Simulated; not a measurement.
## The stack of 1T-ZrS2 under 1T-CoBrI, shifted by two thirds of the diagonal between two gates

How do the bands of the stack of 1T-ZrS2 under 1T-CoBrI, shifted by two thirds of the diagonal follow a displacement field between two gates?

Calculated with an electronic-structure code; plane-wave DFT, PBE-D3(BJ), built-in PAW.

### Step 1. The starting structure

The cell holds 6 atoms: 2 S, 1 Zr, 1 I, 1 Co and 1 Br. Cell: a = 3.680 Å, b = 3.680 Å, c = 48.963 Å, α = 90.0°, β = 90.0°, γ = 120.0°. Regions: layer 1: 1T-ZrS2, 3 atoms (2 S and 1 Zr); layer 2: 1T-CoBrI, 3 atoms (1 I, 1 Co and 1 Br). Vacuum lies along c.

### Step 2. Relaxing the slab

The starting cell is a guess, so the in-plane lattice and the atoms are relaxed first, with the slab cut off from its images along the normal.

input.yaml reads:

```yaml
crystal:
  lattice:
    - [3.6801005, 0.0, 0.0]
    - [-1.84005025, 3.1870605215, 0.0]
    - [0.0, 0.0, 48.9634432036]
  atoms:
    - { symbol: S, position: [0.6666666667, 0.3333333333, 0.4084680057] }
    - { symbol: Zr, position: [0.0, 0.0, 0.4406430727] }
    - { symbol: S, position: [0.3333333333, 0.6666666667, 0.4728181397] }
    - { symbol: I, position: [0.3333333333, 0.6666666667, 0.5371518506] }
    - { symbol: Co, position: [0.6666666667, 0.3333333333, 0.5680028319], spin: 3.0 }
    - { symbol: Br, position: [0.0, 0.0, 0.5915319943] }
  periodic: [true, true, false]
magnetization:
  spin_polarized: true
kpoints:
  mp_grid: { grid: [12, 12, 1] }
hamiltonian:
  xc: pbe
  dispersion: d3bj
scf:
  occupations: { method: fermi_dirac, width: 0.05 }
  convergence: { dr2_threshold: 1.0e-09 }
relax:
  f_tol: 0.004
  max_steps: 90
  cell: {}
output:
  write_potential: true
  write_density: true
  volumetric_format: npy
```

Launch:

```
$ dft run input.yaml --threads 4 --pin off --max-ram 12288MiB --backend cpu --events-out ev --progress --plain --runs-dir out
```

Numbers of over 12 decimals in the logs are rounded to 6 here.

The log of the run:

```text
Warning: relax.cell: scf.convergence.dr2_threshold = 1e-9 eV is looser than the 1.66846407373e-10 eV advised for a relaxation that steers and ends on the stress (1e-10 eV for each atom of the cell: 6, times the square of relax.cell.stress_2d_tol = 0.05 N/m over 19.0 Å (the atoms' height at the walk's start and 5 Å past either face), 2.637e-2 GPa, over a crystal's default 0.05). What an SCF threshold leaves in a stress goes as its square root, and in the free energy as the threshold itself, and one threshold admits the most on a small cell: [figures from the program's tests cut] Set scf.convergence.dr2_threshold to 1.66846407373e-10 eV or tighter. [rest of the remark cut]
Engine: dft, aarch64-unknown-linux-gnu
Pseudopotentials: kind: paw
Pseudopotential: S, paw, valence charge 6, recommended cutoff 420 eV (normal), S.paw
Pseudopotential: Zr, paw, valence charge 12, recommended cutoff 420 eV (normal), Zr.paw
Pseudopotential: I, paw, valence charge 17, recommended cutoff 420 eV (normal), I.paw
Pseudopotential: Co, paw, valence charge 17, recommended cutoff 420 eV (normal), Co.paw
Pseudopotential: Br, paw, valence charge 7, recommended cutoff 420 eV (normal), Br.paw
Functional definition: PBE
  parameter kappa = 0.804
  parameter beta = 0.066725
  exchange = pbe_x(kappa = kappa, mu = beta*pi^2/3)
  correlation = pbe_c(beta = beta)
Crystal: 6 atoms, lattice volume = 574.278 Å³
Basis set: ecut = 420 eV, 11263 PW (Γ), exchange–correlation on 50×50×720 points (8 copies of the dense FFT grid, shifted against one another)
Bands: 41, of which v1, the nominal top of the filled ones, is band 33 counted from 1 (32 counted from 0)
Symmetry: 6 space group operations
Space group: P3m1 (ITA 156), of the structure as read, at distance tolerance 8.3e-5 Å
Magnetic group: BNS 156.49 (UNI 1279), of the structure as read, at distance tolerance 8.3e-5 Å
k-points: 19 of 144 (time reversal used)
Non-local potential: S, projectors of the file, l = 0: 2, l = 1: 2, l = 2: 2
Non-local potential: Zr, projectors of the file, l = 0: 3, l = 1: 2, l = 2: 2, l = 3: 2
Non-local potential: I, projectors of the file, l = 0: 2, l = 1: 2, l = 2: 2, l = 3: 2
Non-local potential: Co, projectors of the file, l = 0: 3, l = 1: 2, l = 2: 3, l = 3: 1
Non-local potential: Br, projectors of the file, l = 0: 2, l = 1: 2, l = 2: 2
PAW form: soft (Blöchl's): semilocal exchange-correlation on the pseudo side does not see the compensation charge
PAW one-centre angular grid: S, 110 points (default); XC on 64 Gauss nodes
PAW one-centre angular grid: Zr, 590 points (default); XC on 64 Gauss nodes
PAW one-centre angular grid: I, 590 points (default); XC on 64 Gauss nodes
PAW one-centre angular grid: Co, 590 points (default); XC on 64 Gauss nodes
PAW one-centre angular grid: Br, 110 points (default); XC on 64 Gauss nodes
Initial density: superposition of atomic densities (neutral atoms: chi_scale 0, normalization atom)
Starting moments: Σ|m| = 3 μB on 1 of 6 sites
Initial wavefunctions: pseudopotential atomic-orbital guess
Functional: x = pbe(κ = 0.804, μ = 0.219515), c = pbe(β = 0.066725)
SCF iter   1: F=—  HF=-21416.039934 eV  |F-HF|=—  |Δ(HF+E_count)|=         —  Δρ=1.05e-2 (↑9.52e-3 ↓1.05e-2)  dr2=1.08e1  dr2_m=9.62e-2  M=2.943 μB ∫|m|=3.020 μB  β_m=0.30  ethr=3.10e-3  ⟨swp⟩=20.0  Hψ=11939  notcnv=0  defer=9
Mixer restart at iter 1: flushing history
preconditioner: auto → LDOS  [metal: Δε(μ)=0.010 eV  Ē_g=8.347 eV  σ=0.050 eV  W_gap=0.05  n_scr=28 (ndim 8)  ℏωp=9.7 eV  f_vac=0.740  D(μ)=7.92/eV (n_scr^D=24)]
spin=Collinear: LDOS preconditioning applied to the charge; magnetization (m = ρ↑ − ρ↓) channel mixes plain (no charge-response kernel on spin).
SCF iter   2: F=—  HF=-21415.736687 eV  |F-HF|=—  |Δ(HF+E_count)|=   3.03e-1  Δρ=7.48e-3 (↑7.48e-3 ↓7.47e-3)  dr2=4.07e0  dr2_m=1.07e-1  M=2.885 μB ∫|m|=2.960 μB  β_m=0.50  ethr=3.10e-3  ⟨swp⟩=3.0  Hψ=2732  notcnv=0  defer=54
SCF iter   3: F=—  HF=-21416.039520 eV  |F-HF|=—  |Δ(HF+E_count)|=   3.03e-1  Δρ=7.08e-3 (↑7.08e-3 ↓4.99e-3)  dr2=1.62e-1  dr2_m=1.61e-1  M=2.666 μB ∫|m|=2.708 μB  β_m=0.75  ethr=3.10e-3  ⟨swp⟩=3.9  Hψ=3031  notcnv=0  defer=54
SCF iter   4: F=—  HF=-21416.764176 eV  |F-HF|=—  |Δ(HF+E_count)|=         —  Δρ=2.74e-2 (↑2.70e-2 ↓2.74e-2)  dr2=6.58e-1  dr2_m=3.79e0  M=0.896 μB ∫|m|=1.151 μB  β_m=1.00  ethr=2.49e-4  ⟨swp⟩=4.5  Hψ=3921  notcnv=0  defer=66  κ⁻¹=2.5e-3(r=2)
SCF iter   5: F=—  HF=-21416.503419 eV  |F-HF|=—  |Δ(HF+E_count)|=   2.61e-1  Δρ=1.97e-3 (↑1.97e-3 ↓1.77e-3)  dr2=3.09e-1  dr2_m=1.99e-3  M=0.994 μB ∫|m|=1.123 μB  β_m=0.75  ethr=7.69e-5  ⟨swp⟩=4.7  Hψ=4395  notcnv=0  defer=64
SCF iter   6: F=—  HF=-21416.484039 eV  |F-HF|=—  |Δ(HF+E_count)|=   1.94e-2  Δρ=3.13e-3 (↑3.13e-3 ↓2.41e-3)  dr2=2.44e-1  dr2_m=3.24e-2  M=0.960 μB ∫|m|=1.089 μB  β_m=0.55  ethr=7.69e-5  ⟨swp⟩=5.1  Hψ=4684  notcnv=0  defer=51
SCF iter   7: F=—  HF=-21416.467078 eV  |F-HF|=—  |Δ(HF+E_count)|=   1.70e-2  Δρ=1.11e-3 (↑1.11e-3 ↓7.99e-4)  dr2=1.70e-2  dr2_m=3.93e-3  M=0.979 μB ∫|m|=1.100 μB  β_m=0.60  ethr=7.69e-5  ⟨swp⟩=3.0  Hψ=2555  notcnv=0  defer=51
SCF iter   8: F=—  HF=-21416.465963 eV  |F-HF|=—  |Δ(HF+E_count)|=   1.12e-3  Δρ=3.49e-4 (↑2.69e-4 ↓3.49e-4)  dr2=3.36e-3  dr2_m=1.88e-4  M=0.984 μB ∫|m|=1.101 μB  β_m=0.55  ethr=2.62e-5  ⟨swp⟩=2.9  Hψ=2695  notcnv=0  defer=52
SCF iter   9: F=—  HF=-21416.465629 eV  |F-HF|=—  |Δ(HF+E_count)|=   3.33e-4  Δρ=2.83e-4 (↑2.83e-4 ↓2.08e-4)  dr2=3.02e-4  dr2_m=2.94e-4  M=0.979 μB ∫|m|=1.097 μB  β_m=0.54  ethr=5.17e-6  ⟨swp⟩=3.0  Hψ=2582  notcnv=0  defer=52
SCF iter  10: F=—  HF=-21416.465707 eV  |F-HF|=—  |Δ(HF+E_count)|=   7.78e-5  Δρ=9.51e-5 (↑9.09e-5 ↓9.51e-5)  dr2=1.15e-5  dr2_m=4.36e-5  M=0.979 μB ∫|m|=1.095 μB  β_m=0.73  ethr=4.65e-7  ⟨swp⟩=3.5  Hψ=3144  notcnv=0  defer=52
SCF iter  11: F=—  HF=-21416.465725 eV  |F-HF|=—  |Δ(HF+E_count)|=   1.79e-5  Δρ=2.71e-5 (↑2.71e-5 ↓1.27e-5)  dr2=1.36e-5  dr2_m=1.29e-6  M=0.979 μB ∫|m|=1.094 μB  β_m=0.73  ethr=1.77e-8  ⟨swp⟩=3.0  Hψ=3440  notcnv=0  defer=52
SCF iter  12: F=—  HF=-21416.465724 eV  |F-HF|=—  |Δ(HF+E_count)|=   7.03e-7  Δρ=6.91e-6 (↑6.91e-6 ↓5.15e-6)  dr2=5.07e-7  dr2_m=9.25e-8  M=0.979 μB ∫|m|=1.094 μB  β_m=0.73  ethr=1.77e-8  ⟨swp⟩=2.6  Hψ=2439  notcnv=0  defer=52
SCF iter  13: F=—  HF=-21416.465725 eV  |F-HF|=—  |Δ(HF+E_count)|=   9.21e-8  Δρ=2.90e-6 (↑2.90e-6 ↓2.14e-6)  dr2=1.52e-7  dr2_m=1.13e-8  M=0.979 μB ∫|m|=1.094 μB  β_m=0.68  ethr=7.79e-10  ⟨swp⟩=3.3  Hψ=3482  notcnv=0  defer=52
[...]
relax step   5: F+E_penalty+E_count = -21416.82202422 eV  Δ(F+E_penalty+E_count) = -2.450e-3 eV  max|allowed force component| = 2.255e-2 eV/Å  Δτ_max = 0.0198 Å  P = +0.144 N/m  Ω = 568.338 Å³  energy of the carried Pulay correction = +2.486e-4 eV  fix = [c, alpha, beta]  reactions: c +0.000 N/m  (11 SCF iters, accepted)
[...]
relax step   6: F+E_penalty+E_count = -21416.82212172 eV  Δ(F+E_penalty+E_count) = -9.750e-5 eV  max|allowed force component| = 9.440e-3 eV/Å  Δτ_max = 0.0063 Å  P = -0.086 N/m  Ω = 569.896 Å³  energy of the carried Pulay correction = +1.831e-4 eV  fix = [c, alpha, beta]  reactions: c -0.000 N/m  (11 SCF iters, accepted)
[...]
relax step   7: F+E_penalty+E_count = -21416.82217503 eV  Δ(F+E_penalty+E_count) = -5.332e-5 eV  max|allowed force component| = 1.470e-3 eV/Å  Δτ_max = 0.0029 Å  P = -0.001 N/m  Ω = 569.417 Å³  energy of the carried Pulay correction = +2.032e-4 eV  fix = [c, alpha, beta]  reactions: c -0.000 N/m  (9 SCF iters, accepted)
Initial wavefunctions: pseudopotential atomic-orbital guess (no wavefunctions were taken with the density)
iter 1 solved again at ethr=7.26e-7 eV; its pass at ethr=3.10e-3 eV (dr2=4.72e-4 eV) is discarded
SCF iter   1: F=—  HF=-21416.821904 eV  |F-HF|=—  |Δ(HF+E_count)|=         —  Δρ=5.86e-6 (↑5.86e-6 ↓5.61e-6)  dr2=1.65e-7  dr2_m=2.33e-9  M=0.985 μB ∫|m|=1.091 μB  β_m=0.65  ethr=7.26e-7  ⟨swp⟩=5.2  Hψ=18052  notcnv=0
eigensolver tolerance schedule: the retry pair's looser diagonalisation over-reported the residual by 2864.93 of it (diagonalisation noise at 2.04 of the residual, at the tolerance the schedule requests for it); recorded, not acted on — ethr = c·dr2/N_el stays at c = 1.0e-1
preconditioner: auto → LDOS  [metal: Δε(μ)=0.041 eV  Ē_g=8.025 eV  σ=0.050 eV  W_gap=0.20  n_scr=26 (ndim 8)  ℏωp=9.7 eV  f_vac=0.735  D(μ)=3.03/eV (n_scr^D=14)]
spin=Collinear: LDOS preconditioning applied to the charge; magnetization (m = ρ↑ − ρ↓) channel mixes plain (no charge-response kernel on spin).
SCF iter   2: F=—  HF=-21416.821965 eV  |F-HF|=—  |Δ(HF+E_count)|=   6.10e-5  Δρ=2.09e-6 (↑1.69e-6 ↓2.09e-6)  dr2=9.24e-8  dr2_m=4.69e-10  M=0.985 μB ∫|m|=1.091 μB  β_m=0.47  ethr=2.53e-10  ⟨swp⟩=6.0  Hψ=5916  notcnv=0
SCF iter   3: F=—  HF=-21416.821965 eV  |F-HF|=—  |Δ(HF+E_count)|=   1.77e-8  Δρ=1.51e-6 (↑1.13e-6 ↓1.51e-6)  dr2=1.92e-8  dr2_m=2.85e-10  M=0.985 μB ∫|m|=1.091 μB  β_m=0.59  ethr=1.42e-10  ⟨swp⟩=2.6  Hψ=2263  notcnv=0
SCF iter   4: F=—  HF=-21416.821965 eV  |F-HF|=—  |Δ(HF+E_count)|=   6.74e-8  Δρ=2.92e-7 (↑2.35e-7 ↓2.92e-7)  dr2=9.21e-10  dr2_m=2.13e-10  M=0.985 μB ∫|m|=1.091 μB  β_m=0.59  ethr=2.95e-11  ⟨swp⟩=3.4  Hψ=3182  notcnv=0
SCF iter   5: F=—  HF=-21416.821965 eV  |F-HF|=—  |Δ(HF+E_count)|=   5.66e-8  Δρ=1.19e-7 (↑1.19e-7 ↓1.02e-7)  dr2=1.71e-10  dr2_m=4.33e-11  M=0.985 μB ∫|m|=1.091 μB  β_m=0.75  ethr=1.42e-12  ⟨swp⟩=3.1  Hψ=3361  notcnv=0
SCF iter   6: F=-21416.821965 eV  HF=-21416.821965 eV  |F-HF|=2.58e-10  |Δ(HF+E_count)|=   1.71e-8  Δρ=9.59e-8 (↑9.02e-8 ↓9.59e-8)  dr2=6.57e-10  dr2_m=8.64e-13  M=0.985 μB ∫|m|=1.091 μB  ethr=1.00e-12  ⟨swp⟩=14.9  Hψ=12294  notcnv=0
SCF 8 converged in 6 iterations: F = -21416.821965 eV  dr2 = 6.57e-10
relax step   8: F+E_penalty+E_count = -21416.82196537 eV  Δ(F+E_penalty+E_count) = +2.097e-4 eV  max|allowed force component| = 1.477e-3 eV/Å  Δτ_max = 0.0000 Å  P = +0.000 N/m  Ω = 569.417 Å³  fix = [c, alpha, beta]  reactions: c +0.000 N/m  stress off target by 4.73e-4 N/m on what of the cell is left free  SCF on the basis re-selected at this cell (its energy is not comparable with the rows above)  (6 SCF iters)
basis re-selected at this cell: Δ(F+E_penalty+E_count) = +2.097e-4 eV, ΔP = +0.001 N/m vs the last step (what re-selecting the basis moved, of the pressure what is left beyond the Pulay correction that the steps carried, after the strain that the cell walked since its last selection, with what the two solves' SCF thresholds leave and, on support functions, any second-order correction that the steps lacked; it is no m [...]
WARN: The output density's exchange-correlation potential varies sharply where the density is thin. Do not read a vacuum level from v_tot or v_xc, or from such a field of the output density. On a cell that repeats whose density bears no net charge and no dipole along the vacuum's axis use v_es (v_loc + v_h of the components); under efield.dipole_correction with no amplitude use v_es + v_field, which holds any externa [...]
SCF converged after 6 iterations
Magnetization: 0.9850 μB (32.9925 up, 32.0075 down)
Absolute magnetization: 1.0910 μB (∫|ρ↑−ρ↓|, with the PAW one-centre terms)
Spin contamination: 0.0536 ħ² per cell (⟨S²⟩ above its minimum at these occupations)
Per-site moments (μB) at R_I (Å): [(0.00168552, 1.057592), (0.011621, 1.057592), (-0.00150073, 1.059908), (-0.010939, 1.066566), (0.897553, 1.035822), (0.027024, 1.035822)]
Free energy (F): -21416.821965 eV
Harris-Foulkes:  -21416.821965 eV  (|F-HF|=2.58e-10)
Internal energy: -21416.797280 eV  (E = F + TS)
E sigma→0 (E₀):  -21416.809623 eV
Entropy (-TS):   -0.024685 eV (-4.114 meV/atom)
Fermi energy:    -5.239212 eV
--- Per-component energies (eV) ---
  E_band       = -1804.695701
  E_kinetic    = 1320.707562
  E_local      = -291015.677253  (includes V_loc(G=0)·N_el)
  E_nonlocal   = 578.027993
  E_hartree    = 144563.802790
  E_xc         = -906.290132
  E_vxc        = -801.590961  (∫ρ·V_xc dr)
  E_paw        = -12736.861643  (= ΣΔE_a)
  E_vpaw       = -1013.765526  (= ΣTr[D̂ρ^β])
  E_aug_tail   = 0.000116  (compensation charges beyond the density's cutoff)
  E_ewald      = 136781.170481
  E_disp       = -1.677194  (pairwise vdW)
  E_smearing   = -0.024685  (= −TS)
  E_closure    = -0.000000  (closes the sum)
  Σ components = -21416.821965   (vs F -21416.821965, Δ=0.00e0)
--- Forces (eV/Å), atoms counted from 1 ---
  atom   1  S      0.00000000     0.00000000     0.00015674
  atom   2  Zr     0.00000000     0.00000000    -0.00147679
  atom   3  S     -0.00000000    -0.00000000     0.00141530
  atom   4  I      0.00000000     0.00000000    -0.00034771
  atom   5  Co    -0.00000000     0.00000000    -0.00032309
  atom   6  Br     0.00000000     0.00000000     0.00057942
  max |Σ_I F_I| component: 3.87e-6 eV/Å
--- 2D stress c σ (N/m, compression-positive) ---
        0.000473       0.000000      -0.000000
        0.000000       0.000473       0.000000
       -0.000000       0.000000       0.000000
  P = ½ c Tr σ = 0.0005 N/m
--- Band table (eV; the first three rows and the last of 38) ---
  k-point 0 ↑: bands = [... 29 lower, -6.3377, -6.3377, -6.3347, -4.6238, -4.6238, -4.6033, -4.6033, -3.7065, ... 4 higher]
  k-point 1 ↑: bands = [... 29 lower, -6.5402, -6.4168, -6.1782, -4.9263, -4.6871, -4.5525, -4.3752, -3.6035, ... 4 higher]
  k-point 2 ↑: bands = [... 29 lower, -6.6245, -6.2179, -6.0630, -5.4426, -4.8493, -4.6141, -3.8958, -3.3430, ... 4 higher]
  k-point 18 ↓: bands = [... 29 lower, -6.0249, -5.7426, -5.6590, -4.5123, -4.1143, -3.8750, -3.1318, -3.1256, ... 4 higher]
  the weakly bound empty levels are not read free of the cell's end (no_gap_told)
--- Relaxed structure (7 steps of the walk, 7 accepted, 1 SCFs on fresh bases) ---
  F+E_penalty+E_count = -21416.82196537 eV   max|allowed force component| = 1.477e-3 eV/Å   (the final SCF, on the basis selected at the relaxed cell)
  cell:  # Å, volume = 569.4165 Å³
    - [3.664492, 0.0, 0]
    - [-1.832246, 3.173543, 0]
    - [0, 0, 48.9634432036]
  atoms:
    - { symbol: S, position: [0.666667, 0.333333, 0.406734] }
    - { symbol: Zr, position: [0, 0, 0.436310] }
    - { symbol: S, position: [0.333333, 0.666667, 0.466090] }
    - { symbol: I, position: [0.333333, 0.666667, 0.540382] }
    - { symbol: Co, position: [0.666667, 0.333333, 0.570738] }
    - { symbol: Br, position: [0, 0, 0.598362] }
```

It took 5 min on 4 threads of Arm Neoverse V1, shared host; peak memory 1.5 GiB.

Relaxation path:

```
step  energy less that of the first step (eV)  largest force component (eV/Å)  volume (Å³)
   1                                   0.0000                          1.6427       574.28
   2                                  -0.2820                          0.5492       571.53
   3                                  -0.3454                          0.2997       569.76
   4                                  -0.3538                          0.1487       567.78
   5                                  -0.3563                          0.0226       568.34
   6                                  -0.3564                          0.0094       569.90
   7                                  -0.3565                          0.0015       569.42
  8*                                  -0.3562                          0.0015       569.42
```

Relaxation steps marked * repeat the geometry before them on a plane-wave basis chosen anew for their cell, so energy and pressure can jump there.

The run keeps the 6 symmetry operations that it works with, so distortions that break them were not tested.

```
cell as run  before  after  change
      a (Å)   3.680  3.664  -0.4 %
      b (Å)   3.680  3.664  -0.4 %
```

The atoms that moved most (Å, along periodic axes as changes of fractional coordinates times the final cell, across vacuum about the mean position):

```csv
atom,dx,dy,dz,length
Br6,0.000,0.000,0.334,0.334
S3,0.000,0.000,-0.329,0.329
Zr2,0.000,0.000,-0.212,0.212
I4,0.000,0.000,0.158,0.158
Co5,0.000,0.000,0.134,0.134
S1,0.000,0.000,-0.085,0.085
```

Final coordinates:

```xyz
6
Lattice="3.6645 0.0000 0.0000 -1.8322 3.1735 0.0000 0.0000 0.0000 48.9634" Properties=species:S:1:pos:R:3
S     1.8322    1.0578   19.9151
Zr    0.0000    0.0000   21.3633
S     0.0000    2.1157   22.8214
I     0.0000    2.1157   26.4590
Co    1.8322    1.0578   27.9453
Br    0.0000    0.0000   29.2979
```

Numbers from this step:

```yaml
energy_at_zero_smearing: -21416.8096 eV
total_moment: 0.9850 μB
site_moments: 0.001686, 0.01162, -0.001501, -0.01094, 0.8976, 0.02702 μB
```

Site moment by atom:

| atom | site moment (μB) |
| --- | --- |
| S1 | 0.002 |
| Zr2 | 0.012 |
| S3 | -0.002 |
| I4 | -0.011 |
| Co5 | 0.898 |
| Br6 | 0.027 |

The lattice constant a goes from 3.680 to 3.664 Å.

(Part 1 of 3 ends here.)

[Logs are printed without paths, hosts, clocks, repeated set-up lines and the standing remarks that a program may print on its own settings, such as how far it seeks lower states.]

[Hosts, paths, dates, database ids (printed as entryN), source tags and the programs' standing remarks are cut or masked in the printed files.]

[Maps of the electrostatic potential energy from the program leave out the sawtooth potential of an applied field or a dipole correction, so their vacuum need not be flat; planar profiles and work functions include it.]
